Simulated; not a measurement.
# Se_i (6-fold void) in CdSe (F-43m), charge −1

How does the lattice of CdSe (F-43m) respond to Se_i (6-fold void) at charge −1, and which states lie at the filling edge? The model is a cell of 54 host atoms with 1 Se put in.

Main program and level: unnamed code; plane-wave PAW DFT, r2SCAN; relaxation and single points of a defect supercell at fixed charge in a uniform background.

### Step 1. The structure

The cell holds 55 atoms: 27 Cd and 28 Se. Its edges and angles: a = 13.012 Å, b = 13.012 Å, c = 13.012 Å, α = 60.0°, β = 60.0°, γ = 60.0°. It derives from CdSe (space group F-43m). Nearest the centre at fractional (0.708, 0.208, 0.875): Se55 at 0.00 Å, Cd37 at 2.54 Å, Se42 at 2.54 Å, Cd47 at 2.54 Å, Se38 at 2.54 Å, Cd43 at 2.54 Å, Se48 at 2.54 Å, Se20 at 3.98 Å. The cell carries charge −1.

As a file:

```xyz
55
Lattice="0.0000 9.2011 9.2011 9.2011 0.0000 9.2011 9.2011 9.2011 0.0000" Properties=species:S:1:pos:R:3 pbc="T T T"
Cd    0.0000    0.0000    0.0000
Se    1.5335    1.5335    1.5335
Cd    3.0670    3.0670    0.0000
Se    4.6006    4.6006    1.5335
Cd    6.1341    6.1341    0.0000
Se    7.6676    7.6676    1.5335
Cd    3.0670    0.0000    3.0670
Se    4.6006    1.5335    4.6006
Cd    6.1341    3.0670    3.0670
Se    7.6676    4.6006    4.6006
Cd    9.2011    6.1341    3.0670
Se   10.7347    7.6676    4.6006
Cd    6.1341    0.0000    6.1341
Se    7.6676    1.5335    7.6676
Cd    9.2011    3.0670    6.1341
Se   10.7347    4.6006    7.6676
Cd   12.2682    6.1341    6.1341
Se   13.8017    7.6676    7.6676
Cd    0.0000    3.0670    3.0670
Se    1.5335    4.6006    4.6006
Cd    3.0670    6.1341    3.0670
Se    4.6006    7.6676    4.6006
Cd    6.1341    9.2011    3.0670
Se    7.6676   10.7347    4.6006
Cd    3.0670    3.0670    6.1341
Se    4.6006    4.6006    7.6676
Cd    6.1341    6.1341    6.1341
Se    7.6676    7.6676    7.6676
Cd    9.2011    9.2011    6.1341
Se   10.7347   10.7347    7.6676
Cd    6.1341    3.0670    9.2011
Se    7.6676    4.6006   10.7347
Cd    9.2011    6.1341    9.2011
Se   10.7347    7.6676   10.7347
Cd   12.2682    9.2011    9.2011
Se   13.8017   10.7347   10.7347
Cd    0.0000    6.1341    6.1341
Se    1.5335    7.6676    7.6676
Cd    3.0670    9.2011    6.1341
Se    4.6006   10.7347    7.6676
Cd    6.1341   12.2682    6.1341
Se    7.6676   13.8017    7.6676
Cd    3.0670    6.1341    9.2011
Se    4.6006    7.6676   10.7347
Cd    6.1341    9.2011    9.2011
Se    7.6676   10.7347   10.7347
Cd    9.2011   12.2682    9.2011
Se   10.7347   13.8017   10.7347
Cd    6.1341    6.1341   12.2682
Se    7.6676    7.6676   13.8017
Cd    9.2011    9.2011   12.2682
Se   10.7347   10.7347   13.8017
Cd   12.2682   12.2682   12.2682
Se   13.8017   13.8017   13.8017
Se    9.9679   14.5685    8.4344
```

Known beforehand: the electronic dielectric constant, 8.42, and the static one, 12.20, computed on the host (DFPT, PBEsol, on the r2SCAN cell), and a cell off the functional's own equilibrium shifts the ionic part.

The cell's shortest repeat is 13.0 Å.

The run is spin-polarised, with the moment locked to 1 μB.

### Step 2. Relaxation, r2SCAN

Each atom starts 0.05 Å or so off its site in a random direction: a symmetric start keeps its symmetry, and would miss off-centre moves and Jahn–Teller distortions. Forces are taken at one point at (¼, ¼, ¼). The cell holds 1 electron more than the neutral one, with a uniform background that keeps it neutral on the whole. The electron count is odd, so at least one spin is unpaired; this run locks the moment at 1 μB.

File qm1_M1.relax/input.yaml:

```yaml
crystal:
  lattice:
    - [0.0, 3.0670449, 3.0670449]
    - [3.0670449, 0.0, 3.0670449]
    - [3.0670449, 3.0670449, 0.0]
  atoms:
    - { symbol: Cd, position: [0.0, 0.0, 0.0] }
    - { symbol: Se, position: [0.25, 0.25, 0.25] }
  supercell: [3, 3, 3]
  defects:
    - { interstitial: { symbol: Se, position: [0.708333, 0.208333, 0.875] } }
total_charge: -1
basis:
  ecutwfc: 500
  xc_grid: 2
hamiltonian:
  xc: r2scan
kpoints:
  mp_grid: { grid: [1, 1, 1], shift: [0.25, 0.25, 0.25] }
magnetization:
  spin_polarized: true
  initial_magnetization: 1
  spin_locking: { lock_magnetization: hard }
scf:
  occupations: { method: fixed }
  max_iter: 100
output:
  forces: true
  charged_corrections: { epsilon: 8.42, static_epsilon: 12.2 }
relax:
  f_tol: 0.02
  max_steps: 80
  random_displacement: { amplitude: 0.05, seed: 472 }
checkpoint:
  write: "../qm1_M1.relax.run"
  compress: false
  write_wavefunctions: true
  write_every: 100000
```

Command:

```bash
$ dft run input.yaml --threads 10 --pin off --max-ram 37683MiB --backend cuda --events-out ev --progress --plain --runs-dir out
```

Numbers of over 12 decimals in the logs are rounded to 6 here.

The log of the run:

```text
[... repeated set-up lines and file paths are left out, and long positions are rounded to six places ...]
Warning: This run holds its total moment fixed (magnetization.spin_locking.lock_magnetization: hard) and mixes its density by anderson or broyden (scf.mixing.algorithm, typed or taken by auto). [...]
Engine: dft, x86_64-unknown-linux-gnu
Pseudopotentials: kind: paw
Pseudopotential: Cd, paw, valence charge 20, recommended cutoff 500 eV (meta_gga), Cd.paw
Pseudopotential: Se, paw, valence charge 16, recommended cutoff 500 eV (meta_gga), Se.paw
Functional definition: r2SCAN
  parameter k0 = 0.174
  parameter k1 = 0.065
  parameter a1 = 4.9479
  exchange = r2scan_x(k0 = k0, k1 = k1, a1 = a1)
  correlation = r2scan_c
device memory: the entry about to start is reckoned to put 12.8 GiB on a device that reports 78.6 GiB free
GPU FFT provider: cuFFT
GPU libraries: cuBLAS 13.8.2, cuFFT 12.4.0, cuSOLVER 12.3.4
Crystal: 55 atoms, lattice volume = 1557.952 Å³
Basis set: ecut = 500 eV, 39597 PW (Γ), exchange–correlation on 192×192×192 points (8 copies of the dense FFT grid, shifted against one another)
Bands: 594, of which v1, the nominal top of the filled ones, is band 495 counted from 1 (494 counted from 0)
Symmetry: 1 space group operations
k-points: 1
Non-local potential: Cd, projectors of the file, l = 0: 3, l = 1: 2, l = 2: 2, l = 3: 1
Non-local potential: Se, projectors of the file, l = 0: 2, l = 1: 2, l = 2: 3, l = 3: 1
PAW form: soft (Blöchl's): semilocal exchange-correlation on the pseudo side does not see the compensation charge
PAW frozen core: Cd, regenerated for the run's functional (the file was generated under x = pbe(κ = 0.804, μ = 0.219515), c = pbe(β = 0.066725))
PAW frozen core: Se, regenerated for the run's functional (the file was generated under x = pbe(κ = 0.804, μ = 0.219515), c = pbe(β = 0.066725))
PAW one-centre angular grid: Cd, 590 points (default); XC on 160 Gauss nodes
PAW one-centre angular grid: Se, 590 points (default); XC on 160 Gauss nodes
Initial density: superposition of atomic densities (chi_scale 0.1, normalization cell, long waves kept (reshape's long-wave potential 0.21 eV rms))
Starting moments: Σ|m| = 1 μB on 55 of 55 sites
Initial wavefunctions: pseudopotential atomic-orbital guess
GPU buffer pool allocated for 884736 grid points (all kernels)
GPU transforms: local potential and band sums: pruned to the plane-wave sphere, on 96×96×96
Functional: x = r2scan, c = r2scan; τ floored in thin density (d = 2e-4 eV/Å³)
SCF iter   1: F=—  HF=-376666.841459 eV  |F-HF|=—  |Δ(HF+E_count)|=         —  Δρ=2.58e-2 (↑2.54e-2 ↓2.58e-2)  dr2=5.12e1  dr2_τ=4.42e-2  dr2_m=3.09e-2  M=1.000 μB ∫|m|=1.022 μB  β_m=1.20  ethr=3.10e-3  ⟨swp⟩=5.0  Hψ=3276  notcnv=0  defer=194
preconditioner: auto → Resta (q_TF=auto, 2.529 Å⁻¹)  ε∞=3.5  [insulator: Δε(μ)=0.366 eV  Ē_g=13.224 eV  n_scr=410 (ndim 8)  ℏωp=20.9 eV  f_vac=0.173  ε∞_Penn≈3.5]
spin=Collinear: Resta preconditioning applied to the charge; magnetization (m = ρ↑ − ρ↓) channel mixes plain (no charge-response kernel on spin).
SCF iter   2: F=—  HF=-376657.549720 eV  |F-HF|=—  |Δ(HF+E_count)|=    9.29e0  Δρ=1.54e-2 (↑1.54e-2 ↓1.54e-2)  dr2=1.47e1  dr2_τ=1.38e-1  dr2_m=4.70e-3  M=1.000 μB ∫|m|=1.094 μB  β_m=1.20  ethr=3.10e-3  ⟨swp⟩=3.0  Hψ=1824  notcnv=0  defer=188  κ⁻¹=1.0e0(r=1)
SCF iter   3: F=—  HF=-376654.405296 eV  |F-HF|=—  |Δ(HF+E_count)|=    3.14e0  Δρ=7.98e-3 (↑7.98e-3 ↓7.38e-3)  dr2=3.59e0  dr2_τ=1.71e-2  dr2_m=4.67e-2  M=1.000 μB ∫|m|=1.376 μB  β_m=1.20  ethr=1.49e-3  ⟨swp⟩=2.5  Hψ=1769  notcnv=0  defer=191  κ⁻¹=2.0e-2(r=2)
SCF iter   4: F=—  HF=-376654.253471 eV  |F-HF|=—  |Δ(HF+E_count)|=   1.52e-1  Δρ=5.86e-3 (↑5.86e-3 ↓5.84e-3)  dr2=1.52e0  dr2_τ=1.06e-2  dr2_m=1.27e-3  M=1.000 μB ∫|m|=1.480 μB  β_m=1.20  ethr=3.63e-4  ⟨swp⟩=2.5  Hψ=1500  notcnv=0  defer=195  κ⁻¹=1.8e-2(r=3)
SCF iter   5: F=—  HF=-376654.065710 eV  |F-HF|=—  |Δ(HF+E_count)|=   1.88e-1  Δρ=2.32e-3 (↑2.28e-3 ↓2.32e-3)  dr2=5.13e-1  dr2_τ=1.50e-3  dr2_m=6.45e-3  M=1.000 μB ∫|m|=1.668 μB  β_m=1.20  ethr=1.54e-4  ⟨swp⟩=2.5  Hψ=1826  notcnv=0  defer=194  κ⁻¹=1.1e-3(r=4)
SCF iter   6: F=—  HF=-376654.075679 eV  |F-HF|=—  |Δ(HF+E_count)|=   9.97e-3  Δρ=1.60e-3 (↑1.49e-3 ↓1.60e-3)  dr2=2.11e-1  dr2_τ=8.95e-4  dr2_m=1.01e-3  M=1.000 μB ∫|m|=1.510 μB  β_m=1.20  ethr=5.19e-5  ⟨swp⟩=4.0  Hψ=1871  notcnv=0  defer=195  κ⁻¹=9.8e-4(r=5)
SCF iter   7: F=—  HF=-376654.054176 eV  |F-HF|=—  |Δ(HF+E_count)|=   2.15e-2  Δρ=4.22e-4 (↑4.22e-4 ↓3.90e-4)  dr2=1.35e-2  dr2_τ=5.84e-5  dr2_m=1.74e-4  M=1.000 μB ∫|m|=1.523 μB  β_m=1.20  ethr=2.13e-5  ⟨swp⟩=2.0  Hψ=1817  notcnv=0  defer=195  κ⁻¹=2.6e-4(r=6)
SCF iter   8: F=—  HF=-376654.064989 eV  |F-HF|=—  |Δ(HF+E_count)|=   1.08e-2  Δρ=2.91e-4 (↑2.91e-4 ↓2.83e-4)  dr2=5.03e-3  dr2_τ=2.77e-5  dr2_m=6.14e-5  M=1.000 μB ∫|m|=1.590 μB  β_m=1.20  ethr=1.36e-6  ⟨swp⟩=2.0  Hψ=1503  notcnv=0  defer=195  κ⁻¹=7.3e-5(r=7)
SCF iter   9: F=—  HF=-376654.080377 eV  |F-HF|=—  |Δ(HF+E_count)|=   1.54e-2  Δρ=1.69e-4 (↑1.69e-4 ↓1.32e-4)  dr2=1.81e-3  dr2_τ=7.11e-6  dr2_m=5.32e-5  M=1.000 μB ∫|m|=1.673 μB  β_m=1.20  ethr=5.08e-7  ⟨swp⟩=2.0  Hψ=1502  notcnv=0  defer=190  κ⁻¹=9.6e-6(r=8)
SCF iter  10: F=—  HF=-376654.080742 eV  |F-HF|=—  |Δ(HF+E_count)|=   3.66e-4  Δρ=8.45e-5 (↑8.45e-5 ↓8.14e-5)  dr2=4.07e-4  dr2_τ=1.59e-6  dr2_m=6.09e-6  M=1.000 μB ∫|m|=1.712 μB  β_m=1.20  ethr=1.83e-7  ⟨swp⟩=2.5  Hψ=1771  notcnv=0  defer=195  κ⁻¹=8.7e-6(r=8)
SCF iter  11: F=—  HF=-376654.080786 eV  |F-HF|=—  |Δ(HF+E_count)|=   4.42e-5  Δρ=4.51e-5 (↑3.70e-5 ↓4.51e-5)  dr2=1.14e-4  dr2_τ=5.02e-7  dr2_m=2.87e-6  M=1.000 μB ∫|m|=1.730 μB  β_m=1.20  ethr=4.12e-8  ⟨swp⟩=3.0  Hψ=1783  notcnv=0  defer=195  κ⁻¹=1.3e-5(r=8)
SCF iter  12: F=—  HF=-376654.080817 eV  |F-HF|=—  |Δ(HF+E_count)|=   3.03e-5  Δρ=1.89e-5 (↑1.89e-5 ↓1.73e-5)  dr2=1.90e-5  dr2_τ=1.76e-7  dr2_m=1.37e-6  M=1.000 μB ∫|m|=1.729 μB  β_m=1.20  ethr=1.15e-8  ⟨swp⟩=2.5  Hψ=1779  notcnv=0  defer=195  κ⁻¹=3.9e-6(r=8)
SCF iter  13: F=—  HF=-376654.080832 eV  |F-HF|=—  |Δ(HF+E_count)|=   1.49e-5  Δρ=1.26e-5 (↑1.18e-5 ↓1.26e-5)  dr2=8.09e-6  dr2_τ=6.22e-8  dr2_m=4.86e-7  M=1.000 μB ∫|m|=1.722 μB  β_m=1.20  ethr=1.01e-9  ⟨swp⟩=4.0  Hψ=3451  notcnv=0  κ⁻¹=2.4e-6(r=8)
SCF iter  14: F=-376654.080837 eV  HF=-376654.080838 eV  |F-HF|=1.20e-6  |Δ(HF+E_count)|=   6.23e-6  Δρ=6.76e-6 (↑6.17e-6 ↓6.76e-6)  dr2=2.18e-6  dr2_τ=1.48e-8  dr2_m=6.73e-8  M=1.000 μB ∫|m|=1.714 μB  ethr=8.18e-10  ⟨swp⟩=4.0  Hψ=3125  notcnv=0
SCF 1 converged in 14 iterations: F = -376654.080837 eV  dr2 = 2.18e-6
[...]
SCF iter   3: F=—  HF=-376657.629329 eV  |F-HF|=—  |Δ(HF+E_count)|=   9.61e-3  Δρ=1.27e-4 (↑1.27e-4 ↓1.27e-4)  dr2=5.04e-4  dr2_τ=9.48e-6  dr2_m=1.93e-8  M=1.000 μB ∫|m|=1.075 μB  β_m=1.20  ethr=1.36e-7  ⟨swp⟩=2.0  Hψ=1748  notcnv=0  defer=195  κ⁻¹=9.6e-3(r=2)
SCF iter   4: F=—  HF=-376657.620049 eV  |F-HF|=—  |Δ(HF+E_count)|=   9.28e-3  Δρ=3.75e-5 (↑3.74e-5 ↓3.75e-5)  dr2=5.95e-5  dr2_τ=9.41e-7  dr2_m=1.52e-8  M=1.000 μB ∫|m|=1.076 μB  β_m=1.20  ethr=5.10e-8  ⟨swp⟩=2.0  Hψ=1980  notcnv=0  defer=184  κ⁻¹=2.1e-4(r=3)
SCF iter   5: F=—  HF=-376657.643073 eV  |F-HF|=—  |Δ(HF+E_count)|=   2.30e-2  Δρ=1.45e-5 (↑1.40e-5 ↓1.45e-5)  dr2=1.37e-5  dr2_τ=1.23e-7  dr2_m=4.85e-8  M=1.000 μB ∫|m|=1.075 μB  β_m=1.20  ethr=6.02e-9  ⟨swp⟩=2.0  Hψ=1965  notcnv=0  defer=181  κ⁻¹=8.1e-5(r=4)
SCF iter   6: F=—  HF=-376657.643080 eV  |F-HF|=—  |Δ(HF+E_count)|=   6.28e-6  Δρ=6.59e-6 (↑6.59e-6 ↓5.94e-6)  dr2=2.20e-6  dr2_τ=1.16e-8  dr2_m=8.82e-9  M=1.000 μB ∫|m|=1.075 μB  β_m=1.20  ethr=1.38e-9  ⟨swp⟩=2.0  Hψ=1897  notcnv=0  defer=181  κ⁻¹=2.5e-5(r=5)
SCF iter   7: F=—  HF=-376657.643080 eV  |F-HF|=—  |Δ(HF+E_count)|=   6.48e-7  Δρ=3.77e-6 (↑3.21e-6 ↓3.77e-6)  dr2=4.04e-7  dr2_τ=4.70e-9  dr2_m=1.19e-8  M=1.000 μB ∫|m|=1.075 μB  β_m=1.20  ethr=2.22e-10  ⟨swp⟩=2.0  Hψ=1500  notcnv=0  defer=181  κ⁻¹=9.8e-6(r=6)
SCF iter   8: F=—  HF=-376657.643080 eV  |F-HF|=—  |Δ(HF+E_count)|=   1.32e-7  Δρ=1.86e-6 (↑1.86e-6 ↓1.84e-6)  dr2=1.23e-7  dr2_τ=1.45e-9  dr2_m=5.29e-10  M=1.000 μB ∫|m|=1.075 μB  β_m=1.20  ethr=1.01e-11  ⟨swp⟩=3.0  Hψ=3076  notcnv=0  κ⁻¹=1.3e-6(r=7)
SCF iter   9: F=-376657.643080 eV  HF=-376657.643081 eV  |F-HF|=6.97e-8  |Δ(HF+E_count)|=   2.11e-7  Δρ=6.90e-7 (↑6.83e-7 ↓6.90e-7)  dr2=1.77e-8  dr2_τ=2.33e-10  dr2_m=8.37e-10  M=1.000 μB ∫|m|=1.075 μB  ethr=1.01e-11  ⟨swp⟩=3.0  Hψ=2958  notcnv=0
SCF 15 converged in 9 iterations: F = -376657.643080 eV  dr2 = 1.77e-8
relax step  15: F+E_penalty+E_count = -376657.64308045 eV  Δ(F+E_penalty+E_count) = -5.652e-4 eV  max|allowed force component| = 1.465e-2 eV/Å  Δτ_max = 0.0141 Å  (9 SCF iters, accepted)
NSCF: frozen V_eff on 1 k-points
the band table was solved once a step of the walk had ended and its energy, with any forces and stress, was formed, with the checks that follow a solve (4991 applications of the Hamiltonian). They found nothing against the state; [...]
iter 1 solved again at ethr=1.80e-12 eV; its pass at ethr=3.10e-3 eV (dr2=1.78e-8 eV) is discarded
SCF iter   1: F=—  HF=-376657.643080 eV  |F-HF|=—  |Δ(HF+E_count)|=         —  Δρ=6.90e-7 (↑6.83e-7 ↓6.90e-7)  dr2=1.77e-8  dr2_τ=2.33e-10  dr2_m=8.37e-10  M=1.000 μB ∫|m|=1.075 μB  β_m=1.20  ethr=1.80e-12  ⟨swp⟩=2.0  Hψ=4291  notcnv=0
SCF iter   2: F=-376657.643080 eV  HF=-376657.643080 eV  |F-HF|=3.49e-9  |Δ(HF+E_count)|=   6.15e-8  Δρ=5.06e-7 (↑5.06e-7 ↓5.02e-7)  dr2=1.11e-8  dr2_τ=1.37e-10  dr2_m=1.01e-10  M=1.000 μB ∫|m|=1.075 μB  ethr=1.79e-12  ⟨swp⟩=3.0  Hψ=2257  notcnv=0
SCF 16 converged in 2 iterations: F = -376657.643080 eV  dr2 = 1.11e-8
NSCF: frozen V_eff on 1 k-points
the band table was solved once a step of the walk had ended and its energy, with any forces and stress, was formed, with the checks that follow a solve (3985 applications of the Hamiltonian). They found nothing against the state; [...]
SCF converged after 2 iterations
Stability not checked: this state was not tested for a lower state beside it, because the mixer in use, unlike msr1, does not test its closes by its own steps (another_mixer; see scf.mixing.algorithm and scf.lower_state_search)
Magnetization: 1.0000 μB (495.0000 up, 494.0000 down)
Absolute magnetization: 1.0612 μB (∫|ρ↑−ρ↓|, with the PAW one-centre terms)
Spin contamination: 0.0002 ħ² per cell (⟨S²⟩ above its minimum at these occupations)
Per-site moments (μB) at R_I (Å): [(0.00731538, 1.091992), (0.011991, 1.091861), (0.0078094, 1.090096), [... 52 left out ...]
Free energy (F): -376657.643080 eV
Harris-Foulkes:  -376657.643080 eV  (|F-HF|=3.49e-9)
Internal energy: -376657.643080 eV  (E = F + TS)
E sigma→0 (E₀):  -376657.643080 eV
Fermi energy:    8.591156 (↑ 8.591156, ↓ 7.337718) eV
--- Per-component energies (eV) ---
  E_band       = -25527.725286
  E_kinetic    = 16998.959013
  E_local      = -175557.118704  (includes V_loc(G=0)·N_el)
  E_nonlocal   = -15735.119951
  E_hartree    = 83567.706751
  E_xc         = -7311.678053
  E_vxc        = -9620.519709  (∫ρ·V_xc dr)
  E_paw        = -164769.468295  (= ΣΔE_a)
  E_vpaw       = -9363.523513  (= ΣTr[D̂ρ^β])
  E_aug_tail   = -0.005688  (compensation charges beyond the density's cutoff)
  E_vtau       = 614.189924  (kinetic-family band-sum trace: ∫τ·v_τ [+ j·A + Jᵃ·Aᵃ] dr)
  E_ewald      = -113786.255777
  E_core_change = -64.662376  (= ΣΔE_core)
  E_smearing   = -0.000000  (= −TS)
  E_closure    = -0.000000  (closes the sum)
  E_deformation_potential = -12.947394  (in the stress; not in F)
  Σ components = -376657.643080   (vs F -376657.643080, Δ=0.00e0)
--- Forces (eV/Å), atoms counted from 1 ---
  atom   1  Cd    -0.00455477     0.00424387     0.00705471
  atom   2  Se     0.00435258    -0.00478750    -0.00263021
  [... 17 atoms left out ...]
  atom  20  Se     0.00460209    -0.00572740    -0.00370221
  [... 4 atoms left out ...]
  atom  25  Cd    -0.00565666     0.00718195     0.00599109
  [... 4 atoms left out ...]
  atom  30  Se    -0.00017036    -0.00862386    -0.00704271
  [... 6 atoms left out ...]
  atom  37  Cd    -0.00443884     0.00337147     0.00788496
  atom  38  Se     0.00955144     0.00023284    -0.01396699
  [... 3 atoms left out ...]
  atom  42  Se     0.00156692    -0.00260681    -0.00951135
  atom  43  Cd    -0.00627585    -0.00050761     0.00524715
  [... 3 atoms left out ...]
  atom  47  Cd     0.00191768     0.00654666     0.00327152
  atom  48  Se     0.00361040    -0.00188496    -0.00019746
  [... 6 atoms left out ...]
  atom  55  Se     0.00013554    -0.00129750     0.00196556
  max |Σ_I F_I| component: 1.94e-3 eV/Å
--- Charged-cell corrections in eV (Makov–Payne, q = -1.000 e, ε = 12.200) ---
  F (periodic)     = -376657.643080  (uncorrected; the corrections below are reported, never added to it)
  E_corr1          = +0.147034  (monopole, q²α_M/2εL)
  F Makov-Payne    = -376657.496047  (F + E_corr1; no measured alignment; for a localised charge, not one spread in a band: unchecked)
  no potential alignment in this run, which stands beside a crystal: run the host's input off dft write-host-input, and read the two finished runs by dft place-levels (neither reads a slab, a wire or a sheet, whose cell leaves a vacuum)
--- Band table (eV) ---
  k-point 0 ↑: bands = ["-97.4007", "-97.3977", "-97.3920", "-97.3909", [... 586 left out ...] "15.6302", "15.6909", "15.8290", "15.8667"]
  k-point 0 ↓: bands = ["-97.3999", "-97.3970", "-97.3912", "-97.3901", [... 586 left out ...] "15.6544", "15.7141", "15.8529", "15.8903"]
--- Relaxed structure (15 steps of the walk, 15 accepted, 0 SCFs on fresh bases) ---
  F+E_penalty+E_count = -376657.64308045 eV   max|allowed force component| = 1.465e-2 eV/Å
  atoms:
    - { symbol: Cd, position: [0.000122, -0.001686, -0.002329] }
    - { symbol: Se, position: [0.081793, 0.079057, 0.084390] }
    [... 17 atoms left out ...]
    - { symbol: Se, position: [0.418812, 0.078873, 0.084125] }
    [... 4 atoms left out ...]
    - { symbol: Cd, position: [0.334683, 0.327897, 0.002475] }
    [... 4 atoms left out ...]
    - { symbol: Se, position: [0.416576, 0.412876, 0.752658] }
    [... 6 atoms left out ...]
    - { symbol: Cd, position: [0.669020, -0.001156, -0.003464] }
    - { symbol: Se, position: [0.749997, 0.076766, 0.087004] }
    [... 3 atoms left out ...]
    - { symbol: Se, position: [0.752219, 0.074484, 0.746868] }
    - { symbol: Cd, position: [0.645796, 0.332879, 0.041779] }
    [... 3 atoms left out ...]
    - { symbol: Cd, position: [0.664144, 0.325721, 0.664462] }
    - { symbol: Se, position: [0.769181, 0.486456, 0.637623] }
    [... 6 atoms left out ...]
    - { symbol: Se, position: [0.769271, 0.297140, 0.827311] }
```

Elapsed: 40 s, on 1 × NVIDIA H100 80GB HBM3 with 10 threads of AMD EPYC 7R13 (Zen 3), shared host; peak memory 4.6 GiB.

The steps of the relaxation:

| step | energy less that of the first step (eV) | largest force component (eV/Å) |
| --- | --- | --- |
| 1 | 0.0000 | 2.9472 |
| 2 | -1.7578 | 0.9970 |
| 3 | -2.2896 | 0.3749 |
| 4 | -2.4235 | 0.2569 |
| 5 | -2.4861 | 0.1054 |
| 6 | -2.5213 | 0.2111 |
| 7 | -2.6386 | 0.8698 |
| 8 | -3.0111 | 0.9693 |
| 9 | -3.2930 | 0.5733 |
| 10 | -3.4108 | 0.1566 |
| 11 | -3.4776 | 0.1505 |
| 12 | -3.5110 | 0.1957 |
| 13 | -3.5550 | 0.1508 |
| 14 | -3.5617 | 0.0393 |
| 15 | -3.5622 | 0.0146 |

The atoms that moved most (Å, from the sites as typed, ahead of the random displacement, the mean shift of all atoms taken out):

| atom | dx | dy | dz | length |
| --- | --- | --- | --- | --- |
| Se55 | 0.383 | 0.118 | 1.378 | 1.435 |
| Se48 | -0.388 | -0.861 | 0.819 | 1.250 |
| Cd43 | 0.384 | 0.189 | -0.196 | 0.471 |
| Cd53 | 0.378 | -0.145 | 0.124 | 0.423 |
| Se36 | 0.090 | -0.032 | -0.110 | 0.145 |
| Cd47 | -0.086 | -0.047 | -0.093 | 0.135 |
| Se26 | 0.090 | -0.048 | -0.086 | 0.133 |
| Se46 | -0.110 | -0.012 | -0.062 | 0.127 |

The largest force component ends at 0.0146 eV/Å, within the tolerance of 0.02 eV/Å. The energy fell by 3.56 eV, counted from the randomly displaced start.

Neighbours of Se55 at the end:

| atom | distance (Å) |
| --- | --- |
| Se48 | 2.466 |
| Cd43 | 2.579 |
| Cd11 | 2.838 |
| Cd47 | 2.846 |
| Se38 | 3.144 |
| Se6 | 3.658 |
| Se42 | 3.667 |
| Cd37 | 3.906 |
| Cd1 | 3.926 |

[end of part 1 of 2]

[Logs are printed without paths, hosts, clocks, repeated set-up lines and the standing remarks that a program may print on its own settings, such as how far it seeks lower states.]

[Hosts, paths, dates, database ids (printed as entryN), source tags and the programs' standing remarks are cut or masked in the printed files.]

[A defect's name tells the site on which it was built; relaxed atoms can leave that site.]

[For some hosts the program warned that the k-mesh of the response run may be too coarse for force constants and the static dielectric constant; such warnings are not shown here.]
